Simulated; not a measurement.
# Changing one interface of Ni/hBN/Cu, part 6 of 9

Aim: how does a layer inserted at one face change the conductance of Ni/hBN/Cu? The lower electrode is Ni fcc(111), the upper one Cu fcc(111); the barrier is hBN sheets (three sheets in the relaxed core). In the first transport cell, after relaxation, the nearest pair of electrode and barrier is Ni–N at 2.11 Å, along the normal, at the lower face and Cu–N at 3.10 Å, along the normal, too long for a bond, at the upper one. A gap without bonds adds to the barrier. Added layers are forced onto the same net, whatever their own spacing. All share a net of side 2.489 Å, which strains the lower electrode by +0.0 %, the upper one by -3.0 % and the barrier by -0.8 %, against typed lattice constants near PBE's. The first steps treat the bulk electrodes alone.

PBE+D3(BJ) DFT, plane waves, PAW files (the session's first sound run).

So far, conductance g0 of the junction (G₀): step 6 (conductance, inserted clean, atomic planes in the barrier 3) 2.0e-4. Also conductance g0 of the lead (G₀): step 6 1.21.

## (7) Relaxing the interfaces, 16 atoms, inserted 2 monolayer of Ag at the left face

This step: PBE+D3(BJ) DFT, plane waves, PAW files.

System of this step: Ni/2 monolayer of Ag/hBN/Cu. The cell holds 16 atoms: 4 Ni, 2 Ag, 3 B, 3 N and 4 Cu. Cell: a = 2.489 Å, b = 2.489 Å, c = 45.399 Å, α = 90.0°, β = 90.0°, γ = 120.0°. Vacuum lies along c.

The new interface needs a relaxation of its own, since bond lengths at the faces set the dipole and the overlap. A short slab in vacuum serves: only the barrier and the layers next to it are taken over, and later cells can add or drop layers in the barrier's middle. The dipole correction removes the field that unlike faces would set up across the vacuum. Dispersion is added because the sheets are held by van der Waals forces.

Input file input.yaml:

```yaml
crystal:
  lattice:
    - [2.489, 0.0, 0.0]
    - [-1.2445, 2.15553723, 0.0]
    - [0.0, 0.0, 45.3985150257]
  atoms:
    - { symbol: Ni, position: [0.0, 0.0, 0.1762172176], spin: 0.7 }
    - { symbol: Ni, position: [0.33333333, 0.66666667, 0.2209826029], spin: 0.7 }
    - { symbol: Ni, position: [0.66666667, 0.33333333, 0.2657479882], spin: 0.7 }
    - { symbol: Ni, position: [0.0, 0.0, 0.3105133735], spin: 0.7 }
    - { symbol: Ag, position: [0.33333333, 0.66666667, 0.3619011649] }
    - { symbol: Ag, position: [0.66666667, 0.33333333, 0.4078938587] }
    - { symbol: B, position: [0.33333333, 0.66666667, 0.4717726] }
    - { symbol: "N", position: [0.66666667, 0.33333333, 0.4717726] }
    - { symbol: "N", position: [0.33333333, 0.66666667, 0.5451230168] }
    - { symbol: B, position: [0.66666667, 0.33333333, 0.5451230168] }
    - { symbol: B, position: [0.33333333, 0.66666667, 0.6184734337] }
    - { symbol: "N", position: [0.66666667, 0.33333333, 0.6184734337] }
    - { symbol: Cu, position: [0.66666667, 0.33333333, 0.682352175] }
    - { symbol: Cu, position: [0.0, 0.0, 0.7294957108] }
    - { symbol: Cu, position: [0.33333333, 0.66666667, 0.7766392466] }
    - { symbol: Cu, position: [0.66666667, 0.33333333, 0.8237827824] }
magnetization:
  spin_polarized: true
kpoints:
  mp_grid: { grid: [12, 12, 1] }
scf:
  occupations: { method: fermi_dirac, width: 0.1 }
  max_iter: 150
hamiltonian:
  xc: pbe
  dispersion: d3bj
efield:
  axis: 3
  dipole_correction: true
relax:
  f_tol: 0.04
  max_steps: 60
output:
  forces: true
```

Launch:

```console
$ dft run input.yaml --threads 4 --pin off --max-ram 12288MiB --backend cpu --events-out ev --progress --plain --runs-dir out
```

Numbers of over 12 decimals in the logs are rounded to 6 here.

The program printed:

```text
[...]
Crystal: 16 atoms, lattice volume = 243.569 Å³
Basis set: ecut = 420 eV, 4561 PW (Γ), exchange–correlation on 36×36×640 points (8 copies of the dense FFT grid, shifted against one another)
Bands: 128, of which v1, the nominal top of the filled ones, is band 105 counted from 1 (104 counted from 0)
Symmetry: 6 space group operations
k-points: 19 of 144 (time reversal used)
[...]
Starting moments: Σ|m| = 2.8 μB on 4 of 16 sites
[...]
SCF iter   1: F=—  HF=-66673.321397 eV  |F-HF|=—  |Δ(HF+E_count)|=         —  Δρ=1.21e-1 (↑1.17e-1 ↓1.21e-1)  dr2=1.48e3  dr2_m=1.79e-1  M=1.852 μB ∫|m|=2.022 μB  β_m=0.89  ethr=3.10e-3  p=-0.000 e·Å  D=-3.91e-6 V/Å  ΔV_dip=0.00 eV  dr2_dipole=1.97e3  V_vac-E_F(+/−)=5.17/5.17 eV  ⟨swp⟩=6.7  Hψ=19691  notcnv=0  defer=90
[...]
SCF iter  17: F=-66668.968622 eV  HF=-66668.968634 eV  |F-HF|=1.25e-5  |Δ(HF+E_count)|=   2.49e-7  Δρ=3.75e-5 (↑2.48e-5 ↓3.75e-5)  dr2=1.28e-5  dr2_m=3.79e-7  M=2.439 μB ∫|m|=2.804 μB  ethr=7.39e-9  p=0.007 e·Å  D=4.94e-3 V/Å  ΔV_dip=-0.22 eV  dr2_dipole=9.95e-7  V_vac-E_F(+/−)=4.86/5.09 eV  ⟨swp⟩=2.9  Hψ=18057  notcnv=0
SCF 1 converged in 17 iterations: F = -66668.968622 eV  dr2 = 1.28e-5
[...]
relax step   1: F+E_penalty+E_count = -66668.96862188 eV  Δ(F+E_penalty+E_count) = +0.000e0 eV  max|allowed force component| = 4.377e0 eV/Å  Δτ_max = 0.0000 Å  (17 SCF iters, dr2 threshold 4.00e-5 eV, accepted)
[...]
SCF iter   9: F=-66669.764642 eV  HF=-66669.764671 eV  |F-HF|=2.95e-5  |Δ(HF+E_count)|=   4.34e-6  Δρ=5.21e-5 (↑2.13e-5 ↓5.21e-5)  dr2=2.48e-5  dr2_m=9.60e-7  M=2.470 μB ∫|m|=2.822 μB  ethr=2.81e-8  p=0.006 e·Å  D=4.81e-3 V/Å  ΔV_dip=-0.22 eV  dr2_dipole=5.56e-6  V_vac-E_F(+/−)=4.86/5.08 eV  ⟨swp⟩=3.0  Hψ=16631  notcnv=0
SCF 2 converged in 9 iterations: F = -66669.764642 eV  dr2 = 2.48e-5
relax step   2: F+E_penalty+E_count = -66669.76464177 eV  Δ(F+E_penalty+E_count) = -7.960e-1 eV  max|allowed force component| = 4.946e-1 eV/Å  Δτ_max = 0.1958 Å  (9 SCF iters, dr2 threshold 1.00e-4 eV, accepted)
[...]
SCF iter   1: F=—  HF=-66670.086445 eV  |F-HF|=—  |Δ(HF+E_count)|=         —  Δρ=9.67e-3 (↑9.07e-3 ↓9.67e-3)  dr2=8.75e-1  dr2_m=1.98e-2  M=2.498 μB ∫|m|=2.842 μB  β_m=1.00  ethr=4.16e-4  p=0.006 e·Å  D=4.81e-3 V/Å  ΔV_dip=-0.22 eV  dr2_dipole=2.87e-2  V_vac-E_F(+/−)=4.88/5.10 eV  ⟨swp⟩=1.4  Hψ=18062  notcnv=0  defer=307
efield: sawtooth ramp at fractional position 0.9485 (placed anew in the vacuum of the place that an earlier solve handed on: the zero of the levels moves with the ramp), width 0.1000; the density the first Hamiltonian is built on has a dipole p = 0.006 e·Å; the dipole correction subtracts the counter field D = 4.81e-3 V/Å, which shifts the + side's vacuum level by -0.22 eV against the − side's; the planar-averaged density in the ramp window peaks in size at 2.7e-5 e/Å³
[...]
SCF iter   2: F=—  HF=-66669.917470 eV  |F-HF|=—  |Δ(HF+E_count)|=   1.69e-1  Δρ=5.22e-3 (↑5.22e-3 ↓5.15e-3)  dr2=1.77e-1  dr2_m=2.86e-4  M=2.506 μB ∫|m|=2.851 μB  β_m=0.39  ethr=4.16e-4  p=0.007 e·Å  D=5.39e-3 V/Å  ΔV_dip=-0.24 eV  dr2_dipole=4.53e-3  V_vac-E_F(+/−)=4.88/5.13 eV  ⟨swp⟩=2.1  Hψ=7703  notcnv=0  defer=367
[...]
SCF iter   9: F=-66669.893878 eV  HF=-66669.893899 eV  |F-HF|=2.12e-5  |Δ(HF+E_count)|=   1.12e-6  Δρ=3.36e-5 (↑2.17e-5 ↓3.36e-5)  dr2=1.32e-5  dr2_m=5.77e-7  M=2.497 μB ∫|m|=2.844 μB  ethr=2.70e-9  p=0.006 e·Å  D=4.71e-3 V/Å  ΔV_dip=-0.21 eV  dr2_dipole=8.19e-6  V_vac-E_F(+/−)=4.85/5.07 eV  ⟨swp⟩=2.7  Hψ=18414  notcnv=0
SCF 3 converged in 9 iterations: F = -66669.893878 eV  dr2 = 1.32e-5
relax step   3: F+E_penalty+E_count = -66669.89387776 eV  Δ(F+E_penalty+E_count) = -1.292e-1 eV  max|allowed force component| = 2.214e-1 eV/Å  Δτ_max = 0.1943 Å  (9 SCF iters, dr2 threshold 1.53e-5 eV, accepted)
[...]
relax step   4: F+E_penalty+E_count = -66669.93466189 eV  Δ(F+E_penalty+E_count) = -4.078e-2 eV  max|allowed force component| = 6.376e-2 eV/Å  Δτ_max = 0.1980 Å  (10 SCF iters, dr2 threshold 3.06e-6 eV, accepted)
[...]
relax step   5: F+E_penalty+E_count = -66669.95630272 eV  Δ(F+E_penalty+E_count) = -2.164e-2 eV  max|allowed force component| = 1.212e-1 eV/Å  Δτ_max = 0.1622 Å  (15 SCF iters, accepted)
[...]
relax step   6: F+E_penalty+E_count = -66669.96575450 eV  Δ(F+E_penalty+E_count) = -9.452e-3 eV  max|allowed force component| = 3.017e-2 eV/Å  Δτ_max = 0.1167 Å  (14 SCF iters, accepted)
[...]
relax step   7: F+E_penalty+E_count = -66669.96822333 eV  Δ(F+E_penalty+E_count) = -2.469e-3 eV  max|allowed force component| = 1.801e-2 eV/Å  Δτ_max = 0.0689 Å  (12 SCF iters, accepted)
SCF iter   1: F=—  HF=-66669.998874 eV  |F-HF|=—  |Δ(HF+E_count)|=         —  Δρ=4.07e-3 (↑3.89e-3 ↓4.07e-3)  dr2=1.19e-1  dr2_m=4.31e-3  M=2.544 μB ∫|m|=2.899 μB  β_m=1.00  ethr=9.78e-4  p=0.006 e·Å  D=4.66e-3 V/Å  ΔV_dip=-0.21 eV  dr2_dipole=9.50e-3  V_vac-E_F(+/−)=4.84/5.05 eV  ⟨swp⟩=4.6  Hψ=11331  notcnv=0  defer=383
[...]
SCF iter  14: F=-66669.969285 eV  HF=-66669.969285 eV  |F-HF|=3.31e-8  |Δ(HF+E_count)|=  3.49e-10  Δρ=1.41e-6 (↑8.44e-7 ↓1.41e-6)  dr2=3.37e-8  dr2_m=6.63e-10  M=2.529 μB ∫|m|=2.883 μB  ethr=4.76e-11  p=0.006 e·Å  D=4.65e-3 V/Å  ΔV_dip=-0.21 eV  dr2_dipole=8.79e-10  V_vac-E_F(+/−)=4.85/5.06 eV  ⟨swp⟩=3.1  Hψ=11596  notcnv=0
[...]
SCF 8 converged in 14 iterations: F = -66669.969285 eV  dr2 = 3.37e-8
relax step   8: F+E_penalty+E_count = -66669.96928469 eV  Δ(F+E_penalty+E_count) = -1.061e-3 eV  max|allowed force component| = 1.776e-2 eV/Å  Δτ_max = 0.0629 Å  (14 SCF iters, accepted)
SCF converged after 14 iterations
Magnetization: 2.5294 μB (106.2647 up, 103.7353 down)
Absolute magnetization: 2.8865 μB (∫|ρ↑−ρ↓|, with the PAW one-centre terms)
[...]
Per-site moments (μB) at R_I (Å): [(0.720111, 1.013572), (0.726538, 1.013572), (0.678414, 1.010049), (0.544007, 1.010049), (0.00112868, 1.026712), (0.00345479, 1.026712), (1.5708372119686375e-6, 0.592780), (0.000188645, 0.592780), (6.053925203330823e-6, 0.592775), (-2.2703947907962683e-8, 0.592775), (4.897715843346283e-9, 0.592791), (2.0443144433144387e-7, 0.592791), (-2.882002761109717e-7, 1.026712), (-6.32034711601752e-8, 1.026712), (3.9915332920829634e-7, 1.026712), (6.566490786022304e-7, 1.026712)]
Free energy (F): -66669.969285 eV
[...]
Internal energy: -66669.684812 eV  (E = F + TS)
E sigma→0 (E₀):  -66669.827048 eV
Entropy (-TS):   -0.284473 eV (-17.780 meV/atom)
Fermi energy:    9.166994 eV
Dipole field:    D = 0.004609 V/Å  (p = 0.006204 e·Å, saw-weighted, corrected)
Work function:   Φ+ = 4.8537 eV   Φ− = 5.0629 eV
[...]
Vacuum region:   at the solve's end the planar-averaged density reaches 3.71e-5 e/Å³ inside the ramp window [0.9265, 0.0706] (bound 1e-5 e/Å³), and -2.77e-5 e/Å³ on another of its planes; by the running means of the window's planes the mean density over a ramp is at most 2.47e-5 e/Å³, which is held to the bound (the quickstart, § The vacuum guard, A window that rings)
[...]
--- Forces (eV/Å), atoms counted from 1 ---
  atom   1  Ni     0.00000000    -0.00000000     0.00234663
  atom   2  Ni     0.00000000     0.00000000    -0.00030306
  atom   3  Ni    -0.00000000     0.00000000     0.00344802
  atom   4  Ni     0.00000000     0.00000000    -0.00574037
  atom   5  Ag    -0.00000000    -0.00000000     0.00386476
  atom   6  Ag    -0.00000000    -0.00000000     0.00013720
  atom   7  B      0.00000000    -0.00000000    -0.00719738
  atom   8  N      0.00000000     0.00000000     0.00138711
  atom   9  N      0.00000000    -0.00000000    -0.01251747
  atom  10  B      0.00000000     0.00000000     0.01020827
  atom  11  B     -0.00000000    -0.00000000    -0.01775335
  atom  12  N      0.00000000     0.00000000     0.00663075
  atom  13  Cu     0.00000000    -0.00000000     0.00392527
  atom  14  Cu     0.00000000     0.00000000     0.01024499
  atom  15  Cu     0.00000000     0.00000000     0.00191777
  atom  16  Cu    -0.00000000     0.00000000    -0.00051489
  max |Σ_I F_I| component: 8.42e-5 eV/Å
--- Relaxed structure (8 steps of the walk, 8 accepted, 0 SCFs on fresh bases) ---
  F+E_penalty+E_count = -66669.96928469 eV   max|allowed force component| = 1.776e-2 eV/Å
  atoms:
    - { symbol: Ni, position: [-4.26188982708872e-17, 1.6190752459683138e-17, 0.164094] }
    - { symbol: Ni, position: [0.333333, 0.666667, 0.207997] }
    - { symbol: Ni, position: [0.666667, 0.333333, 0.251970] }
    - { symbol: Ni, position: [-4.818796185828086e-17, 1.6190752459683138e-17, 0.295640] }
    - { symbol: Ag, position: [0.333333, 0.666667, 0.346870] }
    - { symbol: Ag, position: [0.666667, 0.333333, 0.405835] }
    - { symbol: B, position: [0.333333, 0.666667, 0.480636] }
    - { symbol: N, position: [0.666667, 0.333333, 0.480787] }
    - { symbol: N, position: [0.333333, 0.666667, 0.553063] }
    - { symbol: B, position: [0.666667, 0.333333, 0.552984] }
    - { symbol: B, position: [0.333333, 0.666667, 0.625237] }
    - { symbol: N, position: [0.666667, 0.333333, 0.624987] }
    - { symbol: Cu, position: [0.666667, 0.333333, 0.690643] }
    - { symbol: Cu, position: [-4.460863186942911e-18, 1.619075245968314e-17, 0.736216] }
    - { symbol: Cu, position: [0.333333, 0.666667, 0.781659] }
    - { symbol: Cu, position: [0.666667, 0.333333, 0.827645] }
```

Elapsed: 5.9 min, on 4 threads of Intel Xeon Platinum 8259CL at 2.50GHz (Skylake/Cascade Lake), shared host; peak memory 1.8 GiB; 22 min of CPU time.

Step by step:

| step | energy less that of the first step (eV) | largest force component (eV/Å) |
| --- | --- | --- |
| 1 | 0.0000 | 4.3766 |
| 2 | -0.7960 | 0.4946 |
| 3 | -0.9253 | 0.2214 |
| 4 | -0.9660 | 0.0638 |
| 5 | -0.9877 | 0.1212 |
| 6 | -0.9971 | 0.0302 |
| 7 | -0.9996 | 0.0180 |
| 8 | -1.0007 | 0.0178 |

Forces are held to the 6 operations that the run works with; a distortion that breaks them can't arise in this run.

The atoms that moved most (Å):

| atom | dx | dy | dz | length |
| --- | --- | --- | --- | --- |
| Ag5 | 0.000 | 0.000 | -0.682 | 0.682 |
| Ni4 | 0.000 | 0.000 | -0.675 | 0.675 |
| Ni3 | 0.000 | 0.000 | -0.626 | 0.626 |
| Ni2 | 0.000 | 0.000 | -0.590 | 0.590 |
| Ni1 | 0.000 | 0.000 | -0.550 | 0.550 |
| N8 | 0.000 | 0.000 | 0.409 | 0.409 |
| B7 | 0.000 | 0.000 | 0.402 | 0.402 |
| Cu13 | 0.000 | 0.000 | 0.376 | 0.376 |

This step gave:

* free energy: -66669.9693 eV
* Fermi energy: 9.167 eV
* magnetization: 2.529 μB
* absolute magnetization: 2.886 μB

The largest force component on a free atom ends at 0.018 eV/Å. At one or more of this run's solves the program warned of density in the dipole ramp over its bound, where dipole, forces and levels can be off.

(Part 6 of 9 ends here.)

[Logs are printed without paths, hosts, clocks, repeated set-up lines and the standing remarks that a program may print on its own settings, such as how far it seeks lower states.]

[Hosts, paths, dates, database ids (printed as entryN), source tags and the programs' standing remarks are cut or masked in the printed files.]
